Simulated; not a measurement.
# How fast states decay through MgCSNCl

Wanted: the relaxed cell of MgCSNCl, its band edges and its decay constants. It is built by putting Mg for Ba in the BaCSNCl structure of space group P2_1/m, with the volume rescaled by atomic radii. The parent structure comes from the Materials Project.

Main program and level: unnamed code; r2SCAN DFT, plane waves, PAW files, in the first sound run; inputs show where later runs differ.

The structure was built from a prototype and need not be the compound's stable phase.

## Step 1: Set-up

The structure is monoclinic, space group P2_1/m (No. 11). The conventional cell has a = 5.335 Å, b = 4.231 Å, c = 8.035 Å, α = 90.00°, β = 98.71°, γ = 90.00°. Mg has 2 N at 2.61 Å and 4 Cl at 2.89 to 2.94 Å and 3 S at 3.10 to 3.22 Å nearest. Nearest to C lie 1 N at 1.07 Å and 1 S at 1.47 Å. Nearest to S lie 1 C at 1.47 Å and 3 Mg at 3.10 to 3.22 Å. N has 1 C at 1.07 Å and 2 Mg at 2.61 Å nearest. Nearest to Cl lie 4 Mg at 2.89 to 2.94 Å. It derives from BaCSNCl. Mg for Ba in the BaCSNCl structure of space group P2_1/m. Farther neighbours and most contacts between anions are not listed.

Coordinates:

```cif
data_structure
_symmetry_space_group_name_H-M 'P 1'
_symmetry_Int_Tables_number 1
_cell_length_a 5.3351
_cell_length_b 4.2314
_cell_length_c 8.0346
_cell_angle_alpha 90.000
_cell_angle_beta 98.711
_cell_angle_gamma 90.000
_cell_volume 179.29
loop_
_atom_site_label
_atom_site_type_symbol
_atom_site_fract_x
_atom_site_fract_y
_atom_site_fract_z
_atom_site_occupancy
Mg1 Mg 0.78990 0.75000 0.69859 1
Mg2 Mg 0.21010 0.25000 0.30141 1
C3 C 0.39394 0.25000 0.84562 1
C4 C 0.60606 0.75000 0.15438 1
S5 S 0.85986 0.75000 0.10390 1
S6 S 0.14014 0.25000 0.89610 1
N7 N 0.57901 0.25000 0.80905 1
N8 N 0.42099 0.75000 0.19095 1
Cl9 Cl 0.74783 0.25000 0.45163 1
Cl10 Cl 0.25217 0.75000 0.54837 1
```

## Step 2: Cell and atoms at rest

The substituted atoms don't fit the parent's cell, so cell and atoms relax together. A small smearing keeps the run stable in case the gap closes on the way.

input.yaml

```yaml
crystal:
  lattice:
    - [5.3351116453, 0.0, 0.0]
    - [0.0, 4.2313911752, 0.0]
    - [-1.2168316732, 0.0, 7.9418816437]
  atoms:
    - { symbol: Mg, position: [0.789897, 0.75, 0.698589] }
    - { symbol: Mg, position: [0.210103, 0.25, 0.301411] }
    - { symbol: C, position: [0.393937, 0.25, 0.845616] }
    - { symbol: C, position: [0.606063, 0.75, 0.154384] }
    - { symbol: S, position: [0.859856, 0.75, 0.103896] }
    - { symbol: S, position: [0.140144, 0.25, 0.896104] }
    - { symbol: "N", position: [0.579011, 0.25, 0.809048] }
    - { symbol: "N", position: [0.420989, 0.75, 0.190952] }
    - { symbol: Cl, position: [0.747826, 0.25, 0.451632] }
    - { symbol: Cl, position: [0.252174, 0.75, 0.548368] }
kpoints:
  mp_grid: { grid: [4, 6, 4] }
scf:
  occupations: { method: gaussian, width: 0.03 }
hamiltonian:
  xc: r2scan
output:
  forces: true
  stress: true
relax:
  f_tol: 0.02
  max_steps: 60
  cell: {}
```

The run is started by

```console
> dft run input.yaml --threads 2 --pin off --max-ram 4096MiB --backend cpu --events-out ev --progress --plain --runs-dir out
```

Numbers of over 12 decimals in the logs are rounded to 6 here.

Output:

```text
Engine: dft, x86_64-unknown-linux-gnu
Pseudopotentials: kind: paw
Pseudopotential: Mg, paw, valence charge 10, recommended cutoff 500 eV (meta_gga), Mg.paw
Pseudopotential: C, paw, valence charge 4, recommended cutoff 500 eV (meta_gga), C.paw
Pseudopotential: S, paw, valence charge 6, recommended cutoff 500 eV (meta_gga), S.paw
Pseudopotential: N, paw, valence charge 5, recommended cutoff 500 eV (meta_gga), N.paw
Pseudopotential: Cl, paw, valence charge 7, recommended cutoff 500 eV (meta_gga), Cl.paw
Functional definition: r2SCAN
  parameter k0 = 0.174
  parameter k1 = 0.065
  parameter a1 = 4.9479
  exchange = r2scan_x(k0 = k0, k1 = k1, a1 = a1)
  correlation = r2scan_c
Crystal: 10 atoms, lattice volume = 179.288 Å³
Basis set: ecut = 500 eV, 4583 PW (Γ), exchange–correlation on 160×128×240 points (64 copies of the dense FFT grid, shifted against one another)
Bands: 42, of which v1, the nominal top of the filled ones, is band 32 counted from 1 (31 counted from 0)
Symmetry: 4 space group operations
Space group: P21/m (ITA 11), of the structure as read, at distance tolerance 5.6e-5 Å
k-points: 40 of 96
Non-local potential: Mg, projectors of the file, l = 0: 3, l = 1: 2, l = 2: 1
Non-local potential: C, projectors of the file, l = 0: 2, l = 1: 2, l = 2: 1
Non-local potential: S, projectors of the file, l = 0: 2, l = 1: 2, l = 2: 2
Non-local potential: N, projectors of the file, l = 0: 2, l = 1: 2, l = 2: 1
Non-local potential: Cl, projectors of the file, l = 0: 2, l = 1: 2, l = 2: 2
PAW form: soft (Blöchl's): semilocal exchange-correlation on the pseudo side does not see the compensation charge
PAW frozen core: Mg, regenerated for the run's functional (the file was generated under x = pbe(κ = 0.804, μ = 0.219515), c = pbe(β = 0.066725))
PAW frozen core: C, regenerated for the run's functional (the file was generated under x = pbe(κ = 0.804, μ = 0.219515), c = pbe(β = 0.066725))
PAW frozen core: S, regenerated for the run's functional (the file was generated under x = pbe(κ = 0.804, μ = 0.219515), c = pbe(β = 0.066725))
PAW frozen core: N, regenerated for the run's functional (the file was generated under x = pbe(κ = 0.804, μ = 0.219515), c = pbe(β = 0.066725))
PAW frozen core: Cl, regenerated for the run's functional (the file was generated under x = pbe(κ = 0.804, μ = 0.219515), c = pbe(β = 0.066725))
PAW one-centre angular grid: Mg, 302 points (default); XC on 224 Gauss nodes
PAW one-centre angular grid: C, 302 points (default); XC on 239 of its mesh's 2573 points in the sphere
PAW one-centre angular grid: S, 302 points (default); XC on 160 Gauss nodes
PAW one-centre angular grid: N, 302 points (default); XC on 160 Gauss nodes
PAW one-centre angular grid: Cl, 302 points (default); XC on 160 Gauss nodes
Initial density: superposition of atomic densities (neutral atoms: chi_scale 0, normalization atom), corrected by the library's trained network
Initial wavefunctions: pseudopotential atomic-orbital guess
Functional: x = r2scan, c = r2scan; τ floored in thin density (d = 2e-4 eV/Å³)
SCF iter   1: F=—  HF=-9107.185542 eV  |F-HF|=—  |Δ(HF+E_count)|=         —  Δρ=7.40e-3  dr2=7.14e-2  dr2_τ=1.52e0  ethr=1.77e-3  ⟨swp⟩=7.1  Hψ=7799  notcnv=0  defer=14
preconditioner: auto → Resta (q_TF=auto, 2.298 Å⁻¹)  ε∞=3.5  [insulator: Δε(μ)=2.916 eV  Ē_g=11.728 eV  σ=0.030 eV  W_gap=1.00  n_scr=36 (ndim 8)  ℏωp=18.4 eV  f_vac=0.014  D(μ)=0.00/eV (n_scr^D=0)  ε∞_Penn≈3.5]
SCF iter   2: F=—  HF=-9107.206486 eV  |F-HF|=—  |Δ(HF+E_count)|=   2.09e-2  Δρ=4.00e-3  dr2=1.89e-2  dr2_τ=1.82e-3  ethr=1.12e-4  ⟨swp⟩=2.2  Hψ=3236  notcnv=0  defer=144
SCF iter   3: F=—  HF=-9107.198161 eV  |F-HF|=—  |Δ(HF+E_count)|=   8.32e-3  Δρ=1.40e-3  dr2=4.02e-3  dr2_τ=7.24e-4  ethr=2.96e-5  ⟨swp⟩=2.0  Hψ=2752  notcnv=0  defer=104
automatic band count: iteration 3 solves 41 bands in place of 42: the levels show a gap, and the empty bands left out lie too high to hold charge; the band table lists the bands solved (type scf.n_extra_bands for more)
SCF iter   4: F=—  HF=-9107.197348 eV  |F-HF|=—  |Δ(HF+E_count)|=   8.13e-4  Δρ=3.62e-4  dr2=3.68e-4  dr2_τ=2.53e-5  ethr=6.29e-6  ⟨swp⟩=2.0  Hψ=2496  notcnv=0  defer=104
SCF iter   5: F=—  HF=-9107.197321 eV  |F-HF|=—  |Δ(HF+E_count)|=   2.67e-5  Δρ=1.12e-4  dr2=3.99e-5  dr2_τ=3.18e-6  ethr=5.74e-7  ⟨swp⟩=2.2  Hψ=2318  notcnv=0  defer=104
SCF iter   6: F=—  HF=-9107.197302 eV  |F-HF|=—  |Δ(HF+E_count)|=   1.90e-5  Δρ=3.62e-5  dr2=2.98e-6  dr2_τ=2.78e-7  ethr=6.24e-8  ⟨swp⟩=2.1  Hψ=2319  notcnv=0  defer=104
SCF iter   7: F=—  HF=-9107.197303 eV  |F-HF|=—  |Δ(HF+E_count)|=   4.80e-7  Δρ=1.08e-5  dr2=1.99e-7  dr2_τ=2.83e-8  ethr=4.66e-9  ⟨swp⟩=2.0  Hψ=2533  notcnv=0  defer=104
SCF iter   8: F=-9107.197303 eV  HF=-9107.197303 eV  |F-HF|=4.52e-9  |Δ(HF+E_count)|=   8.97e-8  Δρ=2.25e-6  dr2=8.67e-9  dr2_τ=1.13e-9  ethr=1.56e-10  ⟨swp⟩=5.0  Hψ=5897  notcnv=0
SCF 1 converged in 8 iterations: F = -9107.197303 eV  dr2 = 8.67e-9
  greatest PAW one-centre occupation: 1.000 electrons in one spin orbital (limit 2), on the Mg atom at site 1 (counted from 0), in its partial waves of l = 0
relax step   1: F+E_penalty+E_count = -9107.19730301 eV  Δ(F+E_penalty+E_count) = +0.000e0 eV  max|allowed force component| = 1.576e1 eV/Å  Δτ_max = 0.0000 Å  P = +13.854 GPa  Ω = 179.288 Å³  (8 SCF iters, dr2 threshold 1.00e-7 eV, accepted)
Crystal: 10 atoms, lattice volume = 168.392 Å³
Basis set: ecut = 500 eV, 4285 PW (Γ), exchange–correlation on 160×128×240 points (64 copies of the dense FFT grid, shifted against one another)
Initial density: handed on by an earlier stage of this run
Initial wavefunctions: those handed on with the density
iter 1 solved again at ethr=1.64e-3 eV; its pass at ethr=3.10e-3 eV (dr2=1.05e0 eV) is discarded
SCF iter   1: F=—  HF=-9110.424016 eV  |F-HF|=—  |Δ(HF+E_count)|=         —  Δρ=2.63e-2  dr2=1.07e0  dr2_τ=1.26e0  ethr=1.64e-3  ⟨swp⟩=1.0  Hψ=8656  notcnv=0
automatic band count: iteration 1 solves 38 bands in place of 42: the levels show a gap, and the empty bands left out lie too high to hold charge; the band table lists the bands solved (type scf.n_extra_bands for more)
preconditioner: auto → Resta (q_TF=auto, 2.322 Å⁻¹)  ε∞=3.9  [insulator: Δε(μ)=2.572 eV  Ē_g=11.560 eV  σ=0.030 eV  W_gap=1.00  n_scr=36 (ndim 8)  ℏωp=19.8 eV  f_vac=0.010  D(μ)=0.00/eV (n_scr^D=0)  ε∞_Penn≈3.9]
SCF iter   2: F=—  HF=-9110.150765 eV  |F-HF|=—  |Δ(HF+E_count)|=   2.73e-1  Δρ=1.11e-2  dr2=1.21e-1  dr2_τ=1.38e-2  ethr=1.64e-3  ⟨swp⟩=2.9  Hψ=2863  notcnv=0
[...]
relax step  22: F+E_penalty+E_count = -9112.35165458 eV  Δ(F+E_penalty+E_count) = -2.566e-2 eV  max|allowed force component| = 2.806e-1 eV/Å  Δτ_max = 0.0858 Å  P = -0.122 GPa  Ω = 197.152 Å³  energy of the carried Pulay correction = -5.269e-4 eV  (8 SCF iters, dr2 threshold 1.00e-6 eV, accepted)
relax step  23: F+E_penalty+E_count = -9112.34429648 eV  Δ(F+E_penalty+E_count) = +7.358e-3 eV  max|allowed force component| = 3.262e-1 eV/Å  Δτ_max = 0.0536 Å  P = +0.532 GPa  Ω = 198.385 Å³  energy of the carried Pulay correction = -7.444e-4 eV  (7 SCF iters, dr2 threshold 1.00e-6 eV, rejected (line search))
relax step  24: F+E_penalty+E_count = -9112.35459695 eV  Δ(F+E_penalty+E_count) = -2.942e-3 eV  max|allowed force component| = 1.600e-1 eV/Å  Δτ_max = 0.0266 Å  P = -0.067 GPa  Ω = 198.766 Å³  energy of the carried Pulay correction = -8.216e-4 eV  (10 SCF iters, accepted)
relax step  25: F+E_penalty+E_count = -9112.35463261 eV  Δ(F+E_penalty+E_count) = -3.566e-5 eV  max|allowed force component| = 3.540e-2 eV/Å  Δτ_max = 0.0226 Å  P = +0.019 GPa  Ω = 199.593 Å³  energy of the carried Pulay correction = -9.735e-4 eV  (5 SCF iters, dr2 threshold 1.00e-6 eV, accepted)
relax step  26: F+E_penalty+E_count = -9112.35472002 eV  Δ(F+E_penalty+E_count) = -8.741e-5 eV  max|allowed force component| = 6.278e-2 eV/Å  Δτ_max = 0.0184 Å  P = -0.113 GPa  Ω = 198.871 Å³  energy of the carried Pulay correction = -8.389e-4 eV  (7 SCF iters, dr2 threshold 7.83e-8 eV, rejected (line search))
relax step  27: F+E_penalty+E_count = -9112.35535397 eV  Δ(F+E_penalty+E_count) = -7.214e-4 eV  max|allowed force component| = 7.155e-3 eV/Å  Δτ_max = 0.0068 Å  P = -0.011 GPa  Ω = 199.200 Å³  energy of the carried Pulay correction = -9.003e-4 eV  (9 SCF iters, accepted)
relax step  28: F+E_penalty+E_count = -9112.35552923 eV  Δ(F+E_penalty+E_count) = -1.753e-4 eV  max|allowed force component| = 6.482e-3 eV/Å  Δτ_max = 0.0033 Å  P = -0.004 GPa  Ω = 198.799 Å³  energy of the carried Pulay correction = -8.257e-4 eV  (9 SCF iters, accepted)
Basis set: ecut = 500 eV, 5063 PW (Γ), exchange–correlation on 180×108×320 points (64 copies of the dense FFT grid, shifted against one another)
iter 1 solved again at ethr=1.07e-6 eV; its pass at ethr=3.10e-3 eV (dr2=6.85e-4 eV) is discarded
SCF iter   1: F=—  HF=-9112.356510 eV  |F-HF|=—  |Δ(HF+E_count)|=         —  Δρ=6.80e-5  dr2=6.56e-7  dr2_τ=2.06e-6  ethr=1.07e-6  ⟨swp⟩=3.0  Hψ=12330  notcnv=0
eigensolver tolerance schedule: the retry pair's looser diagonalisation over-reported the residual by 1043.22 of it (diagonalisation noise at 0.56 of the residual, at the tolerance the schedule requests for it); recorded, not acted on — ethr = c·dr2/N_el stays at c = 1.0e-1
preconditioner: auto → Resta (q_TF=auto, 2.259 Å⁻¹)  ε∞=3.2  [insulator: Δε(μ)=2.985 eV  Ē_g=11.722 eV  σ=0.030 eV  W_gap=1.00  n_scr=40 (ndim 8)  ℏωp=17.5 eV  f_vac=0.072  D(μ)=0.00/eV (n_scr^D=0)  ε∞_Penn≈3.2]
SCF iter   2: F=—  HF=-9112.356389 eV  |F-HF|=—  |Δ(HF+E_count)|=   1.22e-4  Δρ=3.54e-5  dr2=1.79e-7  dr2_τ=4.49e-7  ethr=1.03e-9  ⟨swp⟩=2.7  Hψ=2983  notcnv=0
SCF iter   3: F=—  HF=-9112.356392 eV  |F-HF|=—  |Δ(HF+E_count)|=   3.09e-6  Δρ=3.06e-6  dr2=1.82e-8  dr2_τ=3.98e-9  ethr=2.79e-10  ⟨swp⟩=2.0  Hψ=2640  notcnv=0
SCF iter   4: F=—  HF=-9112.356392 eV  |F-HF|=—  |Δ(HF+E_count)|=   1.69e-9  Δρ=8.75e-7  dr2=7.12e-10  dr2_τ=4.28e-10  ethr=2.84e-11  ⟨swp⟩=2.0  Hψ=2491  notcnv=0
SCF iter   5: F=—  HF=-9112.356392 eV  |F-HF|=—  |Δ(HF+E_count)|=  4.84e-10  Δρ=4.53e-7  dr2=1.49e-10  dr2_τ=5.65e-11  ethr=1.00e-12  ⟨swp⟩=5.0  Hψ=6565  notcnv=0
SCF iter   6: F=-9112.356392 eV  HF=-9112.356392 eV  |F-HF|=9.09e-12  |Δ(HF+E_count)|=  2.26e-10  Δρ=8.45e-8  dr2=1.54e-11  dr2_τ=2.52e-12  ethr=1.00e-12  ⟨swp⟩=4.9  Hψ=5617  notcnv=0
SCF 29 converged in 6 iterations: F = -9112.356392 eV  dr2 = 1.54e-11
relax step  29: F+E_penalty+E_count = -9112.35639205 eV  Δ(F+E_penalty+E_count) = -8.628e-4 eV  max|allowed force component| = 6.323e-3 eV/Å  Δτ_max = 0.0000 Å  P = -0.006 GPa  Ω = 198.799 Å³  stress off target by 2.61e-2 GPa  SCF on the basis re-selected at this cell (its energy is not comparable with the rows above)  (6 SCF iters)
basis re-selected at this cell: Δ(F+E_penalty+E_count) = -8.628e-4 eV, ΔP = -0.002 GPa vs the last step (what re-selecting the basis moved, of the pressure what is left beyond the Pulay correction that the steps carried, after the strain that the cell walked since its last selection, with what the two solves' SCF thresholds leave and, on support functions, any second-order correction that the steps lacked; it is no measure of the basis error at this ecutwfc). The dense FFT grid was sized anew with the basis: this SCF ran on 45×27×80 points, the steps before it on 45×27×75, so part of this shift can come from that change (see relax.cell in the input reference). [rest of the remark cut]
SCF converged after 6 iterations
Free energy (F): -9112.356392 eV
Harris-Foulkes:  -9112.356392 eV  (|F-HF|=9.09e-12)
Internal energy: -9112.356392 eV  (E = F + TS)
E sigma→0 (E₀):  -9112.356392 eV
Fermi energy:    4.235116 eV
--- Per-component energies (eV) ---
  E_band       = -996.115470
  E_kinetic    = 1122.764559
  E_local      = -6148.846521  (includes V_loc(G=0)·N_el)
  E_nonlocal   = 452.294361
  E_hartree    = 2252.850565
  E_xc         = -655.306847
  E_vxc        = -833.196726  (∫ρ·V_xc dr)
  E_paw        = -3605.237062  (= ΣΔE_a)
  E_vpaw       = -142.071885  (= ΣTr[D̂ρ^β])
  E_aug_tail   = 0.000116  (compensation charges beyond the density's cutoff)
  E_vtau       = 47.239463  (kinetic-family band-sum trace: ∫τ·v_τ [+ j·A + Jᵃ·Aᵃ] dr)
  E_ewald      = -2530.222124
  E_core_change = -0.653440  (= ΣΔE_core)
  E_smearing   = -0.000000  (= −TS)
  E_closure    = 0.000000  (closes the sum)
  Σ components = -9112.356392   (vs F -9112.356392, Δ=0.00e0)
--- Forces (eV/Å), atoms counted from 1 ---
  atom   1  Mg     0.00036188     0.00000000    -0.00159260
  atom   2  Mg    -0.00036188    -0.00000000     0.00159260
  atom   3  C     -0.00086152    -0.00000000    -0.00482226
  atom   4  C      0.00086152     0.00000000     0.00482226
  atom   5  S     -0.00319586     0.00000000    -0.00051573
  atom   6  S      0.00319586    -0.00000000     0.00051573
  atom   7  N     -0.00167740     0.00000000     0.00632337
  atom   8  N      0.00167740    -0.00000000    -0.00632337
  atom   9  Cl    -0.00051478    -0.00000000    -0.00011153
  atom  10  Cl     0.00051478     0.00000000     0.00011153
  max |Σ_I F_I| component: 8.54e-19 eV/Å
--- Stress (GPa, compression-positive) ---
       -0.026016      -0.000000       0.001942
       -0.000000       0.000557       0.000000
        0.001938       0.000000       0.006610
  P = ⅓ Tr σ = -0.0063 GPa (-0.063 kbar)
--- Relaxed structure (27 steps of the walk, 24 accepted, 2 SCFs on fresh bases) ---
  F+E_penalty+E_count = -9112.35639205 eV   max|allowed force component| = 6.323e-3 eV/Å   (the final SCF, on the basis selected at the relaxed cell)
  cell:  # Å, volume = 198.7995 Å³
    - [5.701383, 1.419881742561033e-16, -0.639458]
    - [1.1261385842962077e-16, 3.444386, -2.7070458941344006e-16]
    - [-2.252272, -5.404690383413382e-16, 10.375938]
  atoms:
    - { symbol: Mg, position: [0.552391, 0.75, 0.655375] }
    - { symbol: Mg, position: [0.447609, 0.25, 0.344625] }
    - { symbol: C, position: [0.332756, 0.250000, 0.818162] }
    - { symbol: C, position: [0.667244, 0.75, 0.181838] }
    - { symbol: S, position: [0.831780, 0.75, 0.088300] }
    - { symbol: S, position: [0.168220, 0.25, 0.911700] }
    - { symbol: N, position: [0.456851, 0.25, 0.745435] }
    - { symbol: N, position: [0.543149, 0.75, 0.254565] }
    - { symbol: Cl, position: [0.776087, 0.25, 0.561852] }
    - { symbol: Cl, position: [0.223913, 0.75, 0.438148] }
```

The job ended after 2.6 min (2 threads of AMD EPYC 9R45, shared host; peak memory 1.1 GiB).

Relaxation path (22 of 29):

```csv
step,energy less that of the first step (eV),largest force component (eV/Å),pressure (GPa),volume (Å³)
1,0.0000,15.7577,13.85,179.29
2,-2.9404,3.4134,2.10,168.39
4,-4.1149,0.9539,0.58,164.56
5,-4.3568,0.5357,0.17,169.46
6,-4.4760,1.0199,-0.15,175.70
8,-4.8290,0.9130,-0.94,188.30
9,-4.9414,0.4886,-0.70,193.13
10,-4.9816,0.1820,-0.15,196.02
12,-4.9091,1.5983,-2.74,197.32
13,-5.0320,0.1879,0.34,195.47
14,-5.0387,0.1308,-0.14,196.68
16,-5.0415,0.0510,-0.07,195.56
17,-5.0424,0.0353,-0.02,195.21
18,-5.0431,0.0299,-0.01,194.40
20,-5.0432,0.0190,-0.01,194.30
21*,-5.1287,0.0454,0.45,194.30
22,-5.1544,0.2806,-0.12,197.15
24,-5.1573,0.1600,-0.07,198.77
25,-5.1573,0.0354,0.02,199.59
26,-5.1574,0.0628,-0.11,198.87
28,-5.1582,0.0065,0.00,198.80
29*,-5.1591,0.0063,-0.01,198.80
```

Relaxation steps marked * repeat the geometry before them on a plane-wave basis chosen anew for their cell, so energy and pressure can jump there. Other such steps can lie between the rows shown. Relaxation steps 12, 23, 26 were tried and not accepted.

The run keeps the 4 symmetry operations that it works with, so distortions that break them were not tested.

| cell as run | before | after | change |
| --- | --- | --- | --- |
| a (Å) | 5.335 | 5.737 | +7.5 % |
| b (Å) | 4.231 | 3.444 | -18.6 % |
| c (Å) | 8.035 | 10.618 | +32.1 % |
| β (°) | 98.71 | 108.65 | +10.1 % |
| volume (Å³/atom) | 17.93 | 19.88 | +10.9 % |

The atoms that moved most (Å, as changes of fractional coordinates times the final cell):

```
atom      dx     dy      dz  length
 Mg1  -1.257  0.000  -0.297   1.291
 Mg2   1.257  0.000   0.297   1.291
 Cl9  -0.087  0.000   1.126   1.129
Cl10   0.087  0.000  -1.126   1.129
  N8   0.553  0.000   0.582   0.803
  N7  -0.553  0.000  -0.582   0.803
  C3  -0.287  0.000  -0.246   0.378
  C4   0.287  0.000   0.246   0.378
```

Numbers from this step:

- free energy: -9112.3564 eV
- Fermi energy: 4.235 eV
- pressure: -0.006283 GPa

The largest force component on a free atom ends at 0.0063 eV/Å.

(Continued in part 2 of 3.)

[Logs are printed without paths, hosts, clocks, repeated set-up lines and the standing remarks that a program may print on its own settings, such as how far it seeks lower states.]

[Hosts, paths, dates, database ids (printed as entryN), source tags and the programs' standing remarks are cut or masked in the printed files.]
